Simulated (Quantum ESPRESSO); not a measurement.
# ZnCu: valence-band photoemission, part 3 of 18

Wanted: projected DOS of ZnCu, weighted into photoemission and X-ray emission spectra, at several levels of theory.

Quantum ESPRESSO 7.5; DFT, LDA, plane waves, ultrasoft GBRV pseudopotentials, scalar-relativistic (the session's first sound run).

So far. Step 2 (The base run: self-consistent run): The run ends at a pressure of -9.85 GPa.

## Step 4: Projected DOS and spectra

projwfc.x splits the states by atom and shell, which the spectra need, since each shell has its own cross section.

Contents of projwfc.in:

```
&projwfc
  prefix = 'pes'
  outdir = './tmp'
  filpdos = 'pes'
  ngauss = 0
  degauss = 0.00735
  DeltaE = 0.05
  Emin = -14.75
  Emax = 27.25
/
```

Command:

```bash
$ OMP_NUM_THREADS=1 mpirun -n 4 projwfc.x -nk 4 -in projwfc.in > projwfc.out
```

Output:

```text
[banner, memory and clock lines left out]
Program PROJWFC v.7.5 starts

          URL

     ./tmp/pes.save/

     IMPORTANT: XC functional enforced from input :
     Exchange-correlation= PZ
                           (   1   1   0   0   0   0   0)
     Any further DFT definition will be discarded
     Please, verify this is what you really want

     G-vector sticks info

     Gaussian broadening (read from input): ngauss,degauss=   0    0.007350

     Calling projwave ....

  Problem Sizes
  natomwfc =           26
  nbnd     =           28
  nkstot   =          286
  npwx     =          756
  nkb      =           36

     Atomic states used for projection
     (read from pseudopotential files):

     state #   1: atom   1 (Zn ), wfc  1 (l=0 m= 1)
     state #   2: atom   1 (Zn ), wfc  2 (l=1 m= 1)
     state #   3: atom   1 (Zn ), wfc  2 (l=1 m= 2)
     state #   4: atom   1 (Zn ), wfc  2 (l=1 m= 3)
     state #   5: atom   1 (Zn ), wfc  3 (l=2 m= 1)
     state #   6: atom   1 (Zn ), wfc  3 (l=2 m= 2)
     state #   7: atom   1 (Zn ), wfc  3 (l=2 m= 3)
     state #   8: atom   1 (Zn ), wfc  3 (l=2 m= 4)
     state #   9: atom   1 (Zn ), wfc  3 (l=2 m= 5)
     state #  10: atom   1 (Zn ), wfc  4 (l=0 m= 1)
     state #  11: atom   1 (Zn ), wfc  5 (l=1 m= 1)
     state #  12: atom   1 (Zn ), wfc  5 (l=1 m= 2)
     state #  13: atom   1 (Zn ), wfc  5 (l=1 m= 3)
     state #  14: atom   2 (Cu ), wfc  1 (l=0 m= 1)
     state #  15: atom   2 (Cu ), wfc  2 (l=1 m= 1)
     state #  16: atom   2 (Cu ), wfc  2 (l=1 m= 2)
     state #  17: atom   2 (Cu ), wfc  2 (l=1 m= 3)
     state #  18: atom   2 (Cu ), wfc  3 (l=2 m= 1)
     state #  19: atom   2 (Cu ), wfc  3 (l=2 m= 2)
     state #  20: atom   2 (Cu ), wfc  3 (l=2 m= 3)
     state #  21: atom   2 (Cu ), wfc  3 (l=2 m= 4)
     state #  22: atom   2 (Cu ), wfc  3 (l=2 m= 5)
     state #  23: atom   2 (Cu ), wfc  4 (l=0 m= 1)
     state #  24: atom   2 (Cu ), wfc  5 (l=1 m= 1)
     state #  25: atom   2 (Cu ), wfc  5 (l=1 m= 2)
     state #  26: atom   2 (Cu ), wfc  5 (l=1 m= 3)

 k =   0.0000000000  0.0000000000  0.0000000000
==== e(   1) =  -110.23472 eV ====
     psi = 0.990*[#   1]+0.008*[#  23]+0.002*[#  10]
    |psi|^2 = 1.000
==== e(   2) =   -96.87788 eV ====
     psi = 0.975*[#  14]+0.025*[#  10]
    |psi|^2 = 1.000
==== e(   3) =   -64.84819 eV ====
     psi = 0.332*[#   2]+0.332*[#   3]+0.332*[#   4]
    |psi|^2 = 1.000
==== e(   4) =   -64.84819 eV ====
     psi = 0.332*[#   2]+0.332*[#   3]+0.332*[#   4]
    |psi|^2 = 1.000
==== e(   5) =   -64.84819 eV ====
     psi = 0.332*[#   2]+0.332*[#   3]+0.332*[#   4]
    |psi|^2 = 1.000
==== e(   6) =   -54.71296 eV ====
     psi = 0.333*[#  15]+0.333*[#  16]+0.333*[#  17]
    |psi|^2 = 1.000
==== e(   7) =   -54.71296 eV ====
     psi = 0.333*[#  15]+0.333*[#  16]+0.333*[#  17]
    |psi|^2 = 1.000
==== e(   8) =   -54.71296 eV ====
     psi = 0.333*[#  15]+0.333*[#  16]+0.333*[#  17]
    |psi|^2 = 1.000
==== e(   9) =     4.86243 eV ====
     psi = 0.640*[#  10]+0.338*[#  23]+0.014*[#  14]+0.008*[#   1]
    |psi|^2 = 1.000
==== e(  10) =     7.38744 eV ====
     psi = 0.478*[#   5]+0.478*[#   8]+0.021*[#  18]+0.021*[#  21]
    |psi|^2 = 0.997
==== e(  11) =     7.38744 eV ====
     psi = 0.478*[#   5]+0.478*[#   8]+0.021*[#  18]+0.021*[#  21]
    |psi|^2 = 0.997
==== e(  12) =     8.08342 eV ====
     psi = 0.327*[#   6]+0.327*[#   7]+0.327*[#   9]+0.006*[#  19]+0.006*[#  20]
          +0.006*[#  22]
    |psi|^2 = 1.000
==== e(  13) =     8.08342 eV ====
     psi = 0.327*[#   6]+0.327*[#   7]+0.327*[#   9]+0.006*[#  19]+0.006*[#  20]
          +0.006*[#  22]
    |psi|^2 = 1.000
==== e(  14) =     8.08342 eV ====
     psi = 0.327*[#   6]+0.327*[#   7]+0.327*[#   9]+0.006*[#  19]+0.006*[#  20]
          +0.006*[#  22]
    |psi|^2 = 1.000
==== e(  15) =    11.66639 eV ====
     psi = 0.461*[#  18]+0.461*[#  21]+0.022*[#   5]+0.022*[#   8]
    |psi|^2 = 0.967
==== e(  16) =    11.66639 eV ====
     psi = 0.461*[#  18]+0.461*[#  21]+0.022*[#   5]+0.022*[#   8]
    |psi|^2 = 0.967
[...]
psi = 0.325*[#  19]+0.325*[#  20]+0.325*[#  22]+0.006*[#   6]+0.006*[#   7]
          +0.006*[#   9]
[...]
psi = 0.325*[#  19]+0.325*[#  20]+0.325*[#  22]+0.006*[#   6]+0.006*[#   7]
          +0.006*[#   9]
[...]
psi = 0.325*[#  19]+0.325*[#  20]+0.325*[#  22]+0.006*[#   6]+0.006*[#   7]
          +0.006*[#   9]
[...]
psi = 0.174*[#  24]+0.174*[#  25]+0.174*[#  26]+0.157*[#  11]+0.157*[#  12]
          +0.157*[#  13]
[...]
psi = 0.174*[#  24]+0.174*[#  25]+0.174*[#  26]+0.157*[#  11]+0.157*[#  12]
          +0.157*[#  13]
[...]
psi = 0.174*[#  24]+0.174*[#  25]+0.174*[#  26]+0.157*[#  11]+0.157*[#  12]
          +0.157*[#  13]
[...]
psi = 0.016*[#  18]+0.016*[#  21]
[...]
psi = 0.016*[#  18]+0.016*[#  21]
[...]
psi = 0.644*[#  23]+0.325*[#  10]+0.011*[#  14]+0.002*[#   1]
[...]
k =   0.0000000000  0.0000000000  0.0500000000
[...]
psi = 0.986*[#   1]+0.007*[#  23]+0.002*[#  11]+0.002*[#  12]+0.002*[#  13]
          +0.001*[#  10]
[...]
psi = 0.970*[#  14]+0.022*[#  10]+0.003*[#  11]+0.003*[#  12]+0.003*[#  13]

[...]
psi = 0.332*[#   2]+0.332*[#   3]+0.332*[#   4]
[...]
psi = 0.332*[#   2]+0.332*[#   3]+0.332*[#   4]
[...]
psi = 0.332*[#   2]+0.332*[#   3]+0.332*[#   4]
[...]
psi = 0.333*[#  15]+0.333*[#  16]+0.333*[#  17]
[...]
psi = 0.333*[#  15]+0.333*[#  16]+0.333*[#  17]
[...]
psi = 0.333*[#  15]+0.333*[#  16]+0.333*[#  17]
[...]
psi = 0.603*[#  10]+0.319*[#  23]+0.015*[#  14]+0.014*[#  11]+0.014*[#  12]
          +0.014*[#  13]+0.008*[#   1]+0.004*[#  24]+0.004*[#  25]+0.004*[#  26]

[...]
psi = 0.478*[#   5]+0.478*[#   8]+0.020*[#  18]+0.020*[#  21]
[...]
psi = 0.477*[#   5]+0.477*[#   8]+0.021*[#  18]+0.021*[#  21]
[...]
psi = 0.327*[#   6]+0.327*[#   7]+0.327*[#   9]+0.006*[#  19]+0.006*[#  20]
          +0.006*[#  22]
[...]
psi = 0.327*[#   6]+0.327*[#   7]+0.327*[#   9]+0.006*[#  19]+0.006*[#  20]
          +0.006*[#  22]
[...]
psi = 0.327*[#   6]+0.327*[#   7]+0.327*[#   9]+0.006*[#  19]+0.006*[#  20]
          +0.006*[#  22]
[...]
psi = 0.462*[#  18]+0.462*[#  21]+0.022*[#   5]+0.022*[#   8]
[...]
psi = 0.005*[#  18]+0.005*[#  21]
[...]
k =   0.0000000000  0.0000000000  0.3500000000
[...]
+0.004*[#  12]+0.004*[#  13]+0.004*[#  10]
[...]
+0.022*[#  13]+0.018*[#  23]+0.001*[#  14]
[...]
+0.006*[#   5]+0.006*[#   8]+0.004*[#  14]
[...]
psi = 0.009*[#  18]+0.009*[#  21]
[...]
psi = 0.006*[#  18]+0.006*[#  21]
[...]
k =   0.0000000000  0.0000000000  0.4000000000
[...]
+0.002*[#  11]+0.002*[#  12]+0.002*[#  13]
[...]
+0.004*[#  14]+0.003*[#   5]+0.003*[#   8]
[...]
k =   0.0000000000  0.0000000000  0.4500000000
[...]
k =   0.0000000000  0.0000000000 -0.5000000000
[...]
psi = 0.500*[#   5]+0.500*[#   8]
[...]
psi = 0.485*[#  18]+0.485*[#  21]
[...]
psi = 0.015*[#  18]+0.015*[#  21]
[...]
k =   0.0000000000  0.0500000000  0.0500000000
[...]
+0.001*[#  24]+0.001*[#  25]+0.001*[#  26]
[...]
k =   0.0000000000  0.0500000000  0.1000000000
[...]
k =   0.0000000000  0.0500000000  0.1500000000
[...]
k =   0.0000000000  0.0500000000  0.2000000000
[...]
k =   0.0000000000  0.0500000000  0.2500000000
[...]
k =   0.0000000000  0.0500000000  0.3000000000
[...]
psi = 0.490*[#   5]+0.490*[#   8]+0.008*[#  18]+0.008*[#  21]
[...]
k =   0.0000000000  0.0500000000  0.3500000000
[...]
psi = 0.332*[#  15]+0.332*[#  16]+0.332*[#  17]+0.002*[#  10]
[...]
psi = 0.493*[#   5]+0.493*[#   8]+0.005*[#  18]+0.005*[#  21]
[...]
psi = 0.478*[#  18]+0.478*[#  21]+0.005*[#   5]+0.005*[#   8]
[...]
k =   0.0000000000  0.0500000000  0.4000000000
[...]
psi = 0.332*[#  15]+0.332*[#  16]+0.332*[#  17]+0.002*[#  10]
[...]
psi = 0.496*[#   5]+0.496*[#   8]+0.002*[#  18]+0.002*[#  21]
[...]
psi = 0.481*[#  18]+0.481*[#  21]+0.002*[#   5]+0.002*[#   8]
[...]
k =   0.0000000000  0.0500000000  0.4500000000
[...]
psi = 0.332*[#  15]+0.332*[#  16]+0.332*[#  17]+0.002*[#  10]
[...]
psi = 0.498*[#   5]+0.498*[#   8]
[...]
psi = 0.484*[#  18]+0.484*[#  21]
[...]
psi = 0.315*[
[... cut ...]
8]+0.466*[#  21]+0.010*[#  19]+0.010*[#  20]+0.010*[#  22]
[...]
k =   0.3500000000  0.3500000000  0.4000000000
[...]
psi = 0.995*[#  14]
[...]
+0.003*[#   9]+0.001*[#  23]
[...]
+0.002*[#  21]
[...]
+0.001*[#   8]
[...]
+0.003*[#   7]+0.003*[#   9]+0.003*[#  18]+0.003*[#  21]
[...]
+0.009*[#  22]+0.002*[#   6]+0.002*[#   7]+0.002*[#   9]
[...]
+0.001*[#  10]
[...]
k =   0.3500000000  0.3500000000  0.4500000000
[...]
psi = 0.993*[#   1]+0.004*[#  10]
[...]
psi = 0.996*[#  14]
[...]
+0.010*[#  26]+0.003*[#  19]+0.003*[#  20]+0.003*[#  22]
[...]
+0.001*[#  25]+0.001*[#  26]
[...]
+0.001*[#  22]
[...]
+0.003*[#   7]+0.003*[#   9]
[...]
+0.006*[#  21]
[...]
+0.010*[#   9]
[...]
+0.008*[#  21]+0.006*[#   6]+0.006*[#   7]+0.006*[#   9]
[...]
+0.005*[#  21]+0.004*[#   6]+0.004*[#   7]+0.004*[#   9]
[...]
+0.008*[#  22]+0.001*[#   6]+0.001*[#   7]+0.001*[#   9]
[...]
+0.003*[#  10]
[...]
+0.001*[#  26]
[...]
k =   0.3500000000  0.3500000000 -0.5000000000
[...]
psi = 0.993*[#   1]+0.004*[#  10]
[...]
psi = 0.996*[#  14]
[...]
psi = 0.333*[#   2]+0.333*[#   3]+0.333*[#   4]
[...]
psi = 0.333*[#   2]+0.333*[#   3]+0.333*[#   4]
[...]
psi = 0.333*[#  15]+0.333*[#  16]+0.333*[#  17]
[...]
psi = 0.333*[#  15]+0.333*[#  16]+0.333*[#  17]
[...]
psi = 0.333*[#  15]+0.333*[#  16]+0.333*[#  17]
[...]
+0.001*[#  18]+0.001*[#  21]
[...]
+0.010*[#  26]+0.003*[#  19]+0.003*[#  20]+0.003*[#  22]
[...]
+0.004*[#  11]+0.004*[#  12]+0.004*[#  13]
[...]
+0.001*[#  25]+0.001*[#  26]
[...]
+0.012*[#   5]+0.012*[#   8]
[...]
+0.058*[#  13]+0.016*[#  24]+0.016*[#  25]+0.016*[#  26]+0.009*[#  18]
          +0.009*[#  21]+0.008*[#  23]
[...]
+0.043*[#  13]+0.011*[#   5]+0.011*[#   8]
[...]
+0.003*[#   6]+0.003*[#   7]+0.003*[#   9]
[...]
+0.004*[#  23]+0.004*[#  24]+0.004*[#  25]+0.004*[#  26]+0.003*[#   6]
          +0.003*[#   7]+0.003*[#   9]
[...]
psi = 0.197*[#  23]+0.118*[#  24]+0.118*[#  25]+0.118*[#  26]+0.069*[#  11]
          +0.069*[#  12]+0.069*[#  13]+0.049*[#  19]+0.049*[#  20]+0.049*[#  22]
          +0.020*[#  18]+0.020*[#  21]+0.016*[#   6]+0.016*[#   7]+0.016*[#   9]

[...]
psi = 0.183*[#  10]+0.114*[#  24]+0.114*[#  25]+0.114*[#  26]+0.097*[#  19]
          +0.097*[#  20]+0.097*[#  22]+0.050*[#  11]+0.050*[#  12]+0.050*[#  13]
          +0.009*[#   6]+0.009*[#   7]+0.009*[#   9]
[...]
psi = 0.650*[#  10]+0.091*[#  24]+0.091*[#  25]+0.091*[#  26]+0.014*[#  11]
          +0.014*[#  12]+0.014*[#  13]+0.006*[#   1]+0.004*[#  19]+0.004*[#  20]
          +0.004*[#  22]+0.003*[#   6]+0.003*[#   7]+0.003*[#   9]
[...]
psi = 0.283*[#  11]+0.283*[#  12]+0.283*[#  13]+0.046*[#  19]+0.046*[#  20]
          +0.046*[#  22]+0.001*[#   5]+0.001*[#   8]
[...]
psi = 0.310*[#  24]+0.310*[#  25]+0.310*[#  26]+0.012*[#  18]+0.012*[#  21]
          +0.010*[#   6]+0.010*[#   7]+0.010*[#   9]
[...]
psi = 0.617*[#  23]+0.104*[#  11]+0.104*[#  12]+0.104*[#  13]+0.015*[#  19]
          +0.015*[#  20]+0.015*[#  22]+0.002*[#  14]
[...]
psi = 0.210*[#  11]+0.210*[#  12]+0.210*[#  13]+0.087*[#  24]+0.087*[#  25]
          +0.087*[#  26]+0.030*[#  10]+0.008*[#  19]+0.008*[#  20]+0.008*[#  22]
          +0.001*[#   6]+0.001*[#   7]+0.001*[#   9]
    |psi|^2 = 0.953
==== e(  26) =    25.98239 eV ====
     psi = 0.174*[#  24]+0.174*[#  25]+0.174*[#  26]+0.145*[#  23]+0.090*[#  11]
          +0.090*[#  12]+0.090*[#  13]+0.005*[#  19]+0.005*[#  20]+0.005*[#  22]

    |psi|^2 = 0.958
==== e(  27) =    42.83574 eV ====
     psi = 0.001*[#  11]+0.001*[#  12]+0.001*[#  13]
    |psi|^2 = 0.004
==== e(  28) =    43.35169 eV ====

    |psi|^2 = 0.004

 k =   0.3500000000  0.4000000000  0.4000000000
==== e(   1) =  -110.23407 eV ====
     psi = 0.993*[#   1]+0.004*[#  10]
    |psi|^2 = 1.000
==== e(   2) =   -96.87645 eV ====
     psi = 0.996*[#  14]
    |psi|^2 = 1.000
==== e(   3) =   -64.85241 eV ====
     psi = 0.333*[#   2]+0.333*[#   3]+0.333*[#   4]
    |psi|^2 = 1.000
==== e(   4) =   -64.85240 eV ====
     psi = 0.333*[#   2]+0.333*[#   3]+0.333*[#   4]
    |psi|^2 = 1.000
==== e(   5) =   -64.85175 eV ====
     psi = 0.333*[#   2]+0.333*[#   3]+0.333*[
```

Elapsed: 2 s, on 4 MPI ranks of Arm Neoverse V2, shared host; 8.2 s of CPU time.

Numbers from this step:

```
zero of energy                                 : Fermi level
share of occupied states in no projected shell : 0.0047 of the occupied states in the window
DOS at the Fermi level                         : 0.5432 states/eV/cell
```

The DOS has structure finer than the step of the table below, so its rows give means over 1 eV, whole bins alone (the curve runs from -12.0 to 12.0 eV). Peaks (eV: height): total -7.3: 13.6, -3.5: 7.11, -2.8: 9.91; Zn 3d -7.3: 13.1; Cu 3d -3.5: 6.25, -2.8: 9.38; Zn 4p -3.8: 0.428, 6.8: 0.399, 7.4: 0.364, 8.1: 0.390; Cu 4p 6.1: 0.293, 6.8: 0.349, 7.4: 0.303, 8.1: 0.307.

Table of DOS by E, zero at the Fermi level; means over each step; values in states/eV/cell:

```
E (eV)   total    Zn 3d    Cu 3d   Zn 4p    Cu 4p    Zn 4s   Cu 4s
   -11  1.8e-4        0        0  9.1e-6   2.5e-6   1.1e-4  5.8e-5
   -10  0.0955   4.0e-4   6.3e-5  0.0251  0.00762   0.0396  0.0227
    -9   0.237   0.0144  0.00126  0.0848   0.0329   0.0647  0.0387
    -8    4.52     3.93   0.0875   0.147    0.138    0.109  0.0967
    -7    5.88     5.53   0.0930   0.101   0.0786   0.0527  0.0216
    -6   0.490    0.103   0.0557   0.138   0.0789   0.0776  0.0372
    -5   0.912   0.0976    0.349   0.126    0.133    0.179  0.0243
    -4    2.83   0.0940     2.20   0.273    0.139   0.0488  0.0522
    -3    6.27    0.109     5.79   0.143    0.143  0.00856  0.0205
    -2   0.832   0.0165    0.532   0.111    0.115   0.0134  0.0404
    -1   0.667   0.0163    0.247   0.139    0.186   0.0292  0.0465
     0   0.503   0.0131    0.122   0.118    0.183   0.0315  0.0339
     1   0.362  0.00845   0.0624  0.0944    0.149   0.0256  0.0215
     2   0.474  0.00885   0.0736  0.0837    0.116    0.112  0.0766
     3   0.679   0.0113   0.0752   0.120    0.157    0.170   0.139
     4   0.703  0.00975   0.0512   0.147    0.205    0.155   0.126
     5   0.682  0.00720   0.0380   0.177    0.212    0.129   0.107
     6   0.729  0.00547   0.0326   0.242    0.223    0.101   0.110
     7   0.767  0.00484   0.0275   0.279    0.239   0.0881   0.106
     8   0.712  0.00383   0.0215   0.268    0.223   0.0757  0.0940
     9   0.728  0.00320   0.0182   0.279    0.238   0.0662  0.0888
    10   0.666  0.00223   0.0139   0.263    0.218   0.0555  0.0710
    11   0.639  0.00158   0.0111   0.257    0.210   0.0444  0.0605
```

This run's widths, added to any smearing of the DOS itself: Gaussian 0.45 eV, Lorentzian 0.05 eV plus 0.03 an eV of depth. Intensity against binding energy, zero at the Fermi level; values in % of the maximum within 13 eV:

```
binding energy (eV)  21.2 eV  40.8 eV  400 eV  1486.7 eV  5414.7 eV
               -1.0    0.272    0.284   0.201      0.199      0.233
               -0.5    0.393    0.398   0.275      0.276      0.361
                0.0     1.82     1.60    1.05       1.19       2.47
                0.5     3.75     3.32    2.14       2.41       4.92
                1.0     5.33     4.84    3.07       3.31       6.01
                1.5     8.25     7.69    4.78       4.89       7.41
                2.0     11.3     10.8    6.62       6.47       8.00
                2.5     40.7     39.6    24.0       22.5       22.0
                3.0     99.4     96.8    58.5       54.6       51.8
                3.5     76.3     74.2    45.1       42.4       41.8
                4.0     32.3     31.3    19.3       18.7       21.6
                4.5     11.7     11.5    7.51       7.71       12.3
                5.0     8.35     8.50    5.99       6.59       13.7
                5.5     4.82     5.19    4.14       4.66       9.69
                6.0     4.50     5.40    4.87       5.32       9.28
                6.5     8.57     11.8    11.5       11.9       14.9
                7.0     38.6     56.4    56.4       56.5       57.2
                7.5     66.9     97.8    97.8       97.9       98.3
                8.0     28.3     40.9    40.8       41.4       46.2
                8.5     5.79     7.98    7.91       8.40       12.5
                9.0     2.18     2.82    2.77       3.16       6.47
                9.5     1.20     1.51    1.47       1.79       4.51
               10.0    0.745    0.954   0.921       1.14       3.07
               10.5    0.488    0.651   0.623      0.702       1.42
               11.0    0.354    0.477   0.454      0.475      0.683
               11.5        -    0.369   0.349      0.360      0.467
               12.0        -        -       -          -          -
```

Maxima picked by a test of local sharpness, so broad peaks and shoulders can be missing; peaks within 0.45 eV of a curve's cut are left out. Valence peaks, by row:

```
photon energy (eV)  binding energy (eV)  height (% of the maximum within 13 eV)  main shell  its share (%)
              21.2                7.449                                    68.3       Zn 3d          95.39
              21.2                2.999                                     100       Cu 3d          98.39
              40.8                7.449                                     100       Zn 3d          97.26
              40.8                2.999                                   97.46       Cu 3d          98.27
               400                7.449                                     100       Zn 3d          98.32
               400                2.999                                   58.86       Cu 3d          97.09
              1487                7.449                                     100       Zn 3d           97.9
              1487                2.999                                   54.95       Cu 3d          96.35
              5415                7.449                                     100       Zn 3d          93.79
              5415                4.849                                   14.14       Zn 4s          49.28
              5415                2.999                                   52.13       Cu 3d          93.01
```

Shapes are the site's partial DOS without matrix elements, which overweights lines from ligand s bands. Table of intensity by emission energy less the core level's binding energy, zero at the Fermi level; read off at these points; values in % of the unpolarised maximum:

```
emission energy less the core level's binding energy (eV)  Zn L-alpha  Cu L-alpha
                                                   -12.00        1.22       0.308
                                                   -11.50        1.54       0.350
                                                   -11.00        2.00       0.404
                                                   -10.50        2.72       0.472
                                                   -10.00        3.90       0.565
                                                    -9.50        6.07       0.699
                                                    -9.00        10.7       0.919
                                                    -8.50        22.9        1.36
                                                    -8.00        57.8        2.46
                                                    -7.50        98.7        3.67
                                                    -7.42        99.9        3.71
                                                    -7.00        70.4        3.21
                                                    -6.50        28.6        3.22
                                                    -6.00        13.5        4.42
                                                    -5.50        8.07        7.06
                                                    -5.00        5.74        12.5
                                                    -4.50        4.25        21.1
                                                    -4.00        3.66        44.6
                                                    -3.50        3.49        83.1
                                                    -3.00        2.97        99.1
                                                    -2.50        2.05        55.0
                                                    -2.00        1.40        23.4
                                                    -1.50        1.13        14.3
                                                    -1.00       0.957        9.14
                                                    -0.50       0.805        6.13
                                                     0.00       0.626        3.71
                                                     0.50       0.479        2.06
                                                     1.00       0.403        1.44
```

Sums over each group's atoms; left-over states aren't shared out by site. Site centres, by row:

```
group  element  shell  occupied states  centre of occupied part (eV)  centre up to the window's top (eV)
  Zn1       Zn     4s           0.6389                        -6.024                               1.116
  Zn1       Zn     4p            1.351                        -4.608                               2.946
  Zn1       Zn     3d            9.921                        -7.302                              -7.217
  Cu2       Cu     4s           0.4187                        -5.333                               2.829
  Cu2       Cu     4p            1.147                        -3.979                               3.111
  Cu2       Cu     3d            9.426                        -3.245                              -2.896
```

(Continued in part 4 of 18.)

[Logs are printed without paths, hosts, clocks, repeated set-up lines and the standing remarks that a program may print on its own settings, such as how far it seeks lower states.]

[Hosts, paths, dates, database ids (printed as entryN), source tags and the programs' standing remarks are cut or masked in the printed files.]

[Maps of the electrostatic potential energy from the unnamed code leave out the sawtooth potential of an applied field or a dipole correction, so their vacuum need not be flat; work functions include it.]

[Peak lists hold at most the 14 tallest peaks of each spectrum; further lines can be left out.]
